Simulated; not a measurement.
Computed results, one entry a study.

### Ti2Mn: relaxing a made-up structure

Symmetry: I4/mcm, No. 140, tetragonal system. The conventional cell has a = 5.779 Å, b = 5.779 Å, c = 5.271 Å, α = 90.00°, β = 90.00°, γ = 90.00°. Nearest to Mn lie 8 Ti at 2.51 Å and 2 Mn at 2.64 Å. Nearest to Ti lie 4 Mn at 2.51 Å. Farther neighbours are not listed.

```xyz
6
Lattice="-2.8893 2.8893 2.6355 2.8893 -2.8893 2.6355 2.8893 2.8893 -2.6355" Properties=species:S:1:pos:R:3 pbc="T T T"
Mn    0.0000    0.0000    3.9533
Mn    0.0000    0.0000    1.3178
Ti    1.0127    1.8766    2.6355
Ti    1.8766   -1.0127    2.6355
Ti    1.8766    1.0127    0.0000
Ti    1.0127    3.9021    0.0000
```

```yaml
method: DFT, PBEsol, plane-wave PAW, files of the set soft_1, scalar-relativistic, ferromagnetic start, cell and ions relaxed at zero pressure; PAW set soft_1
program: unnamed code
settings: cutoff 420 eV, 7×7×7 k-mesh, Fermi-Dirac occupations, smearing width 0.05 eV, collinear spin, PAW set soft 1, starting moments 4 4 1 1 1 1 μB
cost: 1 run, 78 s in all on 4 threads of Arm Neoverse V1, shared host (the runs of this entry)
notes: The program’s warnings: seeded moment not kept.
space_group_relaxed: I4/mcm
conventional_cell: a = 5.779, b = 5.779, c = 5.271 Å; α = 90.0°, β = 90.0°, γ = 90.0°
volume_per_atom: 14.67 Å³ (guess 13.43)
total_moment: 0.00 μB in the cell of 6 atoms
```

Ti2Mn relaxes to I4/mcm with a = 5.779, b = 5.779 and c = 5.271 Å. The guessed volume was 8 % too small.

## ZnAgCl3: relaxing a made-up structure

It takes space group Amm2 (No. 38, orthorhombic). The conventional cell has a = 3.775 Å, b = 7.230 Å, c = 11.097 Å, α = 90.00°, β = 90.00°, γ = 90.00°. Nearest to Ag lie 5 Cl at 2.59 to 2.85 Å. Zn has 4 Cl at 2.24 to 2.31 Å nearest. Nearest to Cl lie 1 Zn at 2.24 Å and 2 Ag at 2.59 Å. Nearest to Cl lie 2 Zn at 2.31 Å and 1 Ag at 2.85 Å. Farther neighbours and most contacts between anions are not listed.

```xyz
5
Lattice="5.5482 -3.6148 0.0365 5.5482 3.6148 0.0365 -0.0248 0.0000 3.7748" Properties=species:S:1:pos:R:3 pbc="T T T"
Ag    9.1481    0.0000    0.1014
Zn    4.9565    0.0000    1.9613
Cl    9.2193    1.7769    1.9893
Cl    6.2982    0.0000    0.0827
Cl    9.2193   -1.7769    1.9893
```

```yaml
method: DFT, PBEsol, plane-wave PAW, files of the set soft_1, scalar-relativistic, no spin, cell and ions relaxed at zero pressure; PAW set soft_1
program: unnamed code
settings: cutoff 420 eV, 5×5×5 k-mesh, Fermi-Dirac occupations, smearing width 0.05 eV, PAW set soft 1
cost: 1 run, 2.6 min in all on 4 threads of Arm Neoverse V1, shared host (the runs of this entry)
notes: The runs have no spin, and magnetism wasn’t tested.
space_group_relaxed: Amm2
conventional_cell: a = 3.775, b = 7.230, c = 11.097 Å; α = 90.0°, β = 90.0°, γ = 90.0°
volume_per_atom: 30.28 Å³ (guess 27.57)
```

ZnAgCl3 relaxes to Amm2 with a = 3.775, b = 7.230 and c = 11.097 Å. The guessed volume was 9 % too small.

[Logs are printed without paths, hosts, clocks, repeated set-up lines and the standing remarks that a program may print on its own settings, such as how far it seeks lower states.]

[Hosts, paths, dates, database ids (printed as entryN), source tags and the programs' standing remarks are cut or masked in the printed files.]
